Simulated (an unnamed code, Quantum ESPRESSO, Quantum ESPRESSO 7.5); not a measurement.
# BN in line between two Mg chains: ballistic transmission

How well does the junction conduct in the ballistic limit? It is: BN in line between two Mg chains.

Program: Quantum ESPRESSO 7.5. Level of theory: plane-wave DFT, PBE, GBRV ultrasoft pseudopotentials (cross-check by the unnamed code with PAW datasets). Results are calculated unless marked as measured.

## Step 1: Starting point

The cell holds 12 atoms: 10 Mg, 1 B and 1 N. Cell: a = 7.500 Å, b = 7.500 Å, c = 32.494 Å, α = 90.0°, β = 90.0°, γ = 90.0°. Regions: left lead, 5 atoms (5 Mg); channel, 2 atoms (1 B and 1 N); right lead, 5 atoms (5 Mg). Vacuum lies along a and b. The structure is stacked along c, and the current runs across the ab planes.

## Step 2: Ground state

One periodic cell holds a stretch of lead, the junction and more lead; the atoms stay as built.

File scf.in:

```
&control
  prefix = 'scf'
  outdir = './out'
  pseudo_dir = './pseudo'
  calculation = 'scf'
  tprnfor = .true.
/
&system
  ibrav = 0
  nat = 12
  ntyp = 3
  ecutwfc = 34
  ecutrho = 170
  occupations = 'smearing'
  smearing = 'mv'
  degauss = 0.01
/
&electrons
  conv_thr = 1e-07
  mixing_beta = 0.25
  electron_maxstep = 120
  mixing_mode = 'local-TF'
/
ATOMIC_SPECIES
  Mg  24.3050  mg_pbe_v1.4.uspp.F.UPF
  B   10.8100  b_pbe_v1.4.uspp.F.UPF
  N   14.0070  n_pbe_v1.2.uspp.F.UPF
CELL_PARAMETERS angstrom
  7.50000000000000 0.00000000000000 0.00000000000000
  0.00000000000000 7.50000000000000 0.00000000000000
  0.00000000000000 0.00000000000000 32.49360000000000
ATOMIC_POSITIONS crystal
  Mg  0.500000000000 0.500000000000 0.000000000000
  Mg  0.500000000000 0.500000000000 0.092325873403
  Mg  0.500000000000 0.500000000000 0.184651746806
  Mg  0.500000000000 0.500000000000 0.276977620208
  Mg  0.500000000000 0.500000000000 0.369303493611
  B   0.500000000000 0.500000000000 0.437295344314
  N   0.500000000000 0.500000000000 0.476687716966
  Mg  0.500000000000 0.500000000000 0.538370632986
  Mg  0.500000000000 0.500000000000 0.630696506389
  Mg  0.500000000000 0.500000000000 0.723022379792
  Mg  0.500000000000 0.500000000000 0.815348253194
  Mg  0.500000000000 0.500000000000 0.907674126597
K_POINTS automatic
  1 1 3 0 0 0
```

Run with:

```sh
> OMP_NUM_THREADS=1 mpirun -n 2 pw.x -nk 1 -in scf.in > scf.out
```

What it wrote:

```text
Program PWSCF v.7.5 starts
[citation notice left out]

     Parallel version (MPI & OpenMP), running on       2 processor cores
     Number of MPI processes:                 2
     Threads/MPI process:                     1

     MPI processes distributed on     1 nodes
[...]
Current dimensions of program PWSCF are:
     Max number of different atomic species (ntypx) = 10
     Max number of k-points (npk) =  40000
     Max angular momentum in pseudopotentials (lmaxx) =  4
     Message from routine setup:
     using ibrav=0 with symmetry is DISCOURAGED, use correct ibrav instead

     R & G space division:  proc/nbgrp/npool/nimage =       2
     Subspace diagonalization in iterative solution of the eigenvalue problem:
     a serial algorithm will be used

     Parallelization info
     --------------------
     sticks:   dense  smooth     PW     G-vecs:    dense   smooth      PW
     Min        1354    1088    276               230826   165166   21048
     Max        1355    1089    277               230849   165181   21059
     Sum        2709    2177    553               461675   330347   42107

     Using Slab Decomposition

     bravais-lattice index     =            0
     lattice parameter (alat)  =      14.1729  a.u.
     unit-cell volume          =   12334.3696 (a.u.)^3
     number of atoms/cell      =           12
     number of atomic types    =            3
     number of electrons       =       108.00
     number of Kohn-Sham states=           65
     kinetic-energy cutoff     =      34.0000  Ry
     charge density cutoff     =     170.0000  Ry
     scf convergence threshold =      1.0E-07
     mixing beta               =       0.2500
     number of iterations used =            8  local-TF  mixing
     Exchange-correlation= SLA  PW   PBE  PBE
                           (   1   4   3   4   0   0   0)

     celldm(1)=  14.172946  celldm(2)=   0.000000  celldm(3)=   0.000000
     celldm(4)=   0.000000  celldm(5)=   0.000000  celldm(6)=   0.000000

     crystal axes: (cart. coord. in units of alat)
               a(1) = (   1.000000   0.000000   0.000000 )
               a(2) = (   0.000000   1.000000   0.000000 )
               a(3) = (   0.000000   0.000000   4.332480 )

     reciprocal axes: (cart. coord. in units 2 pi/alat)
               b(1) = (  1.000000  0.000000  0.000000 )
               b(2) = (  0.000000  1.000000  0.000000 )
               b(3) = (  0.000000  0.000000  0.230815 )

     PseudoPot. # 1 for Mg read from file:
     ./pseudo/mg_pbe_v1.4.uspp.F.UPF
     Pseudo is Ultrasoft, Zval = 10.0
     Generated by new atomic code, or converted to UPF format
     Using radial grid of  821 points,  7 beta functions with:
                l(1) =   0
                l(2) =   0
                l(3) =   0
                l(4) =   1
                l(5) =   1
                l(6) =   2
                l(7) =   2
     Q(r) pseudized with  8 coefficients,  rinner =    1.200   1.200   1.200
                                                       1.200   1.200

     PseudoPot. # 2 for B  read from file:
     ./pseudo/b_pbe_v1.4.uspp.F.UPF
     Pseudo is Ultrasoft + core correction, Zval =  3.0
     Generated by new atomic code, or converted to UPF format
     Using radial grid of  781 points,  4 beta functions with:
                l(1) =   0
                l(2) =   0
                l(3) =   1
                l(4) =   1
     Q(r) pseudized with  8 coefficients,  rinner =    1.100   1.100   1.100

     PseudoPot. # 3 for N  read from file:
     ./pseudo/n_pbe_v1.2.uspp.F.UPF
     Pseudo is Ultrasoft + core correction, Zval =  5.0
     Generated by new atomic code, or converted to UPF format
     Using radial grid of  729 points,  4 beta functions with:
                l(1) =   0
                l(2) =   0
                l(3) =   1
                l(4) =   1
     Q(r) pseudized with  8 coefficients,  rinner =    0.900   0.900   0.900

     atomic species   valence    mass     pseudopotential
     Mg               10.00    24.30500     Mg( 1.00)
     B                 3.00    10.81000     B ( 1.00)
     N                 5.00    14.00700     N ( 1.00)

      8 Sym. Ops. (no inversion) found

   Cartesian axes

     site n.     atom                  positions (alat units)
         1        Mg     tau(   1) = (   0.5000000   0.5000000   0.0000000  )
         2        Mg     tau(   2) = (   0.5000000   0.5000000   0.4000000  )
         3        Mg     tau(   3) = (   0.5000000   0.5000000   0.8000000  )
         4        Mg     tau(   4) = (   0.5000000   0.5000000   1.2000000  )
         5        Mg     tau(   5) = (   0.5000000   0.5000000   1.6000000  )
         6        B      tau(   6) = (   0.5000000   0.5000000   1.8945733  )
         7        N      tau(   7) = (   0.5000000   0.5000000   2.0652400  )
         8        Mg     tau(   8) = (   0.5000000   0.5000000   2.3324800  )
         9        Mg     tau(   9) = (   0.5000000   0.5000000   2.7324800  )
        10        Mg     tau(  10) = (   0.5000000   0.5000000   3.1324800  )
        11        Mg     tau(  11) = (   0.5000000   0.5000000   3.5324800  )
        12        Mg     tau(  12) = (   0.5000000   0.5000000   3.9324800  )

     number of k points=     2  Marzari-Vanderbilt smearing, width (Ry)=  0.0100
                       cart. coord. in units 2pi/alat
        k(    1) = (   0.0000000   0.0000000   0.0000000), wk =   0.6666667
        k(    2) = (   0.0000000   0.0000000   0.0769382), wk =   1.3333333

     Dense  grid:   461675 G-vectors     FFT dimensions: (  60,  60, 256)

     Smooth grid:   330347 G-vectors     FFT dimensions: (  54,  54, 240)

     Estimated max dynamical RAM per process >       1.07 GB

     Estimated total dynamical RAM >       2.14 GB

     Initial potential from superposition of free atoms

     starting charge     104.9974, renormalised to     108.0000

     negative rho (up, down):  1.595E-05 0.000E+00
     Starting wfcs are   58 randomized atomic wfcs +    7 random wfcs

     total cpu time spent up to now is        3.5 secs

     per-process dynamical memory:   227.3 Mb

     Self-consistent Calculation

     iteration #  1     ecut=    34.00 Ry     beta= 0.25
     Davidson diagonalization with overlap
     ethr =  1.00E-02,  avg # of iterations = 10.5

     negative rho (up, down):  1.563E-03 0.000E+00

     total cpu time spent up to now is       15.4 secs

     total energy              =   -1279.54934739 Ry
     estimated scf accuracy    <       2.68588539 Ry

     iteration #  2     ecut=    34.00 Ry     beta= 0.25
[...]
estimated scf accuracy    <       0.01495295 Ry

     iteration #  7     ecut=    34.00 Ry     beta= 0.25
[...]
negative rho (up, down):  4.200E-03 0.000E+00

[...]
total energy              =   -1278.90607282 Ry
     estimated scf accuracy    <       0.00372857 Ry

     iteration #  8     ecut=    34.00 Ry     beta= 0.25
[...]
negative rho (up, down):  9.487E-04 0.000E+00

[...]
total energy              =   -1278.90591968 Ry
     estimated scf accuracy    <       0.00226974 Ry

     iteration #  9     ecut=    34.00 Ry     beta= 0.25
[...]
negative rho (up, down):  1.231E-04 0.000E+00

[...]
total energy              =   -1278.90564490 Ry
     estimated scf accuracy    <       0.00124944 Ry

     iteration # 10     ecut=    34.00 Ry     beta= 0.25
[...]
negative rho (up, down):  4.582E-06 0.000E+00

[...]
total energy              =   -1278.90556578 Ry
     estimated scf accuracy    <       0.00073716 Ry

     iteration # 11     ecut=    34.00 Ry     beta= 0.25
[...]
negative rho (up, down):  7.652E-08 0.000E+00

[...]
total energy              =   -1278.90547277 Ry
     estimated scf accuracy    <       0.00028304 Ry

     iteration # 12     ecut=    34.00 Ry     beta= 0.25
[...]
negative rho (up, down):  9.938E-08 0.000E+00

[...]
total energy              =   -1278.90547884 Ry
     estimated scf accuracy    <       0.00008230 Ry

     iteration # 13     ecut=    34.00 Ry     beta= 0.25
[...]
negative rho (up, down):  1.507E-05 0.000E+00

[...]
total energy              =   -1278.90546954 Ry
     estimated scf accuracy    <       0.00007566 Ry

     iteration # 14     ecut=    34.00 Ry     beta= 0.25
[...]
negative rho (up, down):  7.583E-06 0.000E+00

[...]
total energy              =   -1278.90546196 Ry
     estimated scf accuracy    <       0.00004307 Ry

     iteration # 15     ecut=    34.00 Ry     beta= 0.25
[...]
negative rho (up, down):  3.875E-05 0.000E+00

[...]
total energy              =   -1278.90544981 Ry
     estimated scf accuracy    <       0.00000851 Ry

     iteration # 16     ecut=    34.00 Ry     beta= 0.25
[...]
negative rho (up, down):  2.108E-05 0.000E+00

[...]
total energy              =   -1278.90545983 Ry
     estimated scf accuracy    <       0.00000412 Ry

     iteration # 17     ecut=    34.00 Ry     beta= 0.25
[...]
negative rho (up, down):  1.385E-05 0.000E+00

[...]
total energy              =   -1278.90546376 Ry
     estimated scf accuracy    <       0.00000190 Ry

     iteration # 18     ecut=    34.00 Ry     beta= 0.25
[...]
negative rho (up, down):  9.251E-06 0.000E+00

[...]
total energy              =   -1278.90546067 Ry
     estimated scf accuracy    <       0.00000048 Ry

     iteration # 19     ecut=    34.00 Ry     beta= 0.25
[...]
negative rho (up, down):  8.526E-06 0.000E+00

[...]
total energy              =   -1278.90545907 Ry
     estimated scf accuracy    <       0.00000032 Ry

     iteration # 20     ecut=    34.00 Ry     beta= 0.25
[...]
negative rho (up, down):  8.044E-06 0.000E+00

[...]
total energy              =   -1278.90545905 Ry
     estimated scf accuracy    <       0.00000022 Ry

     iteration # 21     ecut=    34.00 Ry     beta= 0.25
[...]
negative rho (up, down):  7.677E-06 0.000E+00

[...]
total energy              =   -1278.90545999 Ry
     estimated scf accuracy    <       0.00000015 Ry

     iteration # 22     ecut=    34.00 Ry     beta= 0.25
[...]
negative rho (up, down):  8.395E-06 0.000E+00

[...]
total energy              =   -1278.90546042 Ry
     estimated scf accuracy    <       0.00000012 Ry

     iteration # 23     ecut=    34.00 Ry     beta= 0.25
[...]
negative rho (up, down):  5.254E-06 0.000E+00

[...]
End of self-consistent calculation

          k = 0.0000 0.0000 0.0000 ( 41297 PWs)   bands (ev):

   -78.5990 -78.5886 -78.5757 -78.5585 -78.5409 -78.5222 -78.4986 -78.4719
   -78.0388 -77.8830 -45.4105 -45.4105 -45.3995 -45.3995 -45.3861 -45.3861
   -45.3687 -45.3687 -45.3511 -45.3511 -45.3327 -45.3327 -45.3097 -45.3097
   -45.2843 -45.2843 -45.2820 -45.2682 -45.2559 -45.2406 -45.2228 -45.2032
   -45.1780 -45.1456 -44.8697 -44.8697 -44.7167 -44.7167 -44.6843 -44.5206
   -15.5854  -6.4946  -5.1689  -5.0009  -4.9001  -4.5919  -4.3796  -3.8744
    -3.5904  -3.5904  -3.5019  -2.8599  -2.3698  -1.7258  -1.0683  -1.0683
    -0.9068  -0.9068  -0.6711  -0.6711  -0.5148  -0.4028  -0.4027  -0.0116
    -0.0115

          k = 0.0000 0.0000 0.0769 ( 41286 PWs)   bands (ev):

   -78.5990 -78.5886 -78.5757 -78.5585 -78.5408 -78.5222 -78.4986 -78.4719
   -78.0388 -77.8830 -45.4105 -45.4105 -45.3995 -45.3995 -45.3861 -45.3861
   -45.3687 -45.3687 -45.3511 -45.3511 -45.3327 -45.3327 -45.3097 -45.3097
   -45.2843 -45.2843 -45.2820 -45.2682 -45.2558 -45.2405 -45.2228 -45.2031
   -45.1780 -45.1455 -44.8697 -44.8697 -44.7167 -44.7167 -44.6843 -44.5206
   -15.5854  -6.4946  -5.1646  -5.0299  -4.8412  -4.6685  -4.3011  -3.9509
    -3.5904  -3.5904  -3.4252  -2.9349  -2.2990  -1.7711  -1.0688  -1.0688
    -0.9040  -0.9040  -0.6803  -0.6803  -0.4648  -0.3813  -0.3813  -0.0559
    -0.0558

     the Fermi energy is    -1.3319 ev

     WARNING: integrated charge=   108.00410288, expected=   108.00000000

!    total energy              =   -1278.90546098 Ry
     estimated scf accuracy    <       0.00000009 Ry
     smearing contrib. (-TS)   =       0.00003275 Ry
     internal energy E=F+TS    =   -1278.90549373 Ry

     The total energy is F=E-TS. E is the sum of the following terms:
     one-electron contribution =   -1765.39247283 Ry
     hartree contribution      =     833.86338095 Ry
     xc contribution           =    -175.60835729 Ry
     ewald contribution        =    -171.76804457 Ry

     convergence has been achieved in  23 iterations

     negative rho (up, down):  5.254E-06 0.000E+00

     Forces acting on atoms (cartesian axes, Ry/au):

     atom    1 type  1   force =     0.00000000    0.00000000    0.00009466
     atom    2 type  1   force =     0.00000000    0.00000000    0.00054429
     atom    3 type  1   force =     0.00000000    0.00000000    0.00176824
     atom    4 type  1   force =     0.00000000    0.00000000    0.00606829
     atom    5 type  1   force =     0.00000000    0.00000000   -0.00764385
     atom    6 type  2   force =     0.00000000    0.00000000    0.02059334
     atom    7 type  3   force =     0.00000000    0.00000000    0.02841325
     atom    8 type  1   force =     0.00000000    0.00000000   -0.03876868
     atom    9 type  1   force =     0.00000000    0.00000000   -0.00805804
     atom   10 type  1   force =     0.00000000    0.00000000   -0.00220469
     atom   11 type  1   force =     0.00000000    0.00000000   -0.00061477
     atom   12 type  1   force =     0.00000000    0.00000000   -0.00019205

     Total force =     0.053882     Total SCF correction =     0.000604

[...]
=------------------------------------------------------------------------------=
   JOB DONE.
=------------------------------------------------------------------------------=
```

Wall time 3.6 min (2 MPI ranks of Arm Neoverse V2, shared host); peak memory 2.1 GiB; 7.1 min of CPU time.

Read from the output:

- free energy: -17400.3952 eV
- Fermi energy: -1.332 eV

The program's own clock; routines nest. Time by routine:

```
     routine  wall time (s)  calls
       PWSCF          213.5      1
   electrons          207.5      1
     c_bands          113.2     23
     cegterg            110     46
       h_psi          75.11    241
        fftw          61.79  16784
    vloc_psi          54.44    241
    sum_band          42.22     23
     mix_rho          24.79     23
        newd          24.35     24
      calbec          14.93    295
        ffts          14.88   2753
h_psi:calbec          10.06    241
  add_vuspsi           9.92    241
```

The run needed 23 iterations to bring the estimated error under 1e-07 Ry; the largest force on any atom, held or free, is 1.00 eV/Å.

[end of part 1 of 4]

[Logs are printed without paths, hosts, clocks, repeated set-up lines and the standing remarks that a program may print on its own settings, such as how far it seeks lower states.]

[Hosts, paths, dates, database ids (printed as entryN), source tags and the programs' standing remarks are cut or masked in the printed files.]

[Maps of the electrostatic potential energy from the unnamed code leave out the sawtooth potential of an applied field or a dipole correction, so their vacuum need not be flat; planar profiles and work functions include it.]
